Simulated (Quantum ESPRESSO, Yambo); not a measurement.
Two runs on Te2Mo (2H monolayer).

The cell holds 3 atoms: 1 Mo and 2 Te. Cell: a = 3.560 Å, b = 3.560 Å, c = 17.000 Å, α = 90.0°, β = 90.0°, γ = 120.0°. Vacuum lies along c.

```
Mo Te
1.0
     3.56042    0.00000    0.00000
    -1.78021    3.08342    0.00000
     0.00000    0.00000   17.00000
Mo Te
1 2
Direct
  0.33333 0.66667 0.50000
  0.66667 0.33333 0.60649
  0.66667 0.33333 0.39351
```

The structure was relaxed with PBE. The runs that relaxed it are not among those shown. Spin-orbit coupling is left out unless a run names it.

The first (Yambo, G0W0 on PBE, norm-conserving files, 6×6×1 mesh, 146 bands, screening to 108.8 eV, Godby-Needs plasmon pole) moved the gap on the mesh from 1.07 eV to 1.73 eV.

Q: What gap does the second give (Yambo, G0W0 on PBE, norm-conserving files, 6×6×1 mesh, 279 bands, screening to 136.1 eV, Godby-Needs plasmon pole)?

1.70 eV, that is −0.03 eV from the first. More bands and a higher cutoff deepen the correlation part, unequally for the two edges.

In the G0W0 run levels were corrected at 2 k points alone, so a gap called «on the mesh» is the least over those, and an edge elsewhere would be missed.

The many-body steps are scalar-relativistic: spin-orbit coupling is not in them.

Wall times in the study that this comes from, which may hold more runs than are used here (PBE, Te2Mo, 3 atoms, cutoff 88 Ry), all on 4 MPI ranks of Arm Neoverse V1, shared host:

| program | run | k-mesh | bands | wall time |
| --- | --- | --- | --- | --- |
| Quantum ESPRESSO's pw.x | SCF | 12×12×1 | – | 98 s |
| Quantum ESPRESSO's pw.x | states at fixed density | 6×6×1 | 279 | 3.1 min |

Each time is that of one step. Some steps read the files of earlier runs, which need not all be listed here.

[Paths, hosts, dates, memory and timing lines, banners, echoed tables and standing remarks are left out of the program output.]

[Logs are printed without paths, hosts, clocks, repeated set-up lines and the standing remarks that a program may print on its own settings, such as how far it seeks lower states.]

[Runs of the session that timed out or met a known fault of the program may be left out.]

[Hosts, paths, dates, database ids (printed as entryN), source tags and the programs' standing remarks are cut or masked in the printed files.]

[This study's Quantum ESPRESSO runs used version 7.5.]
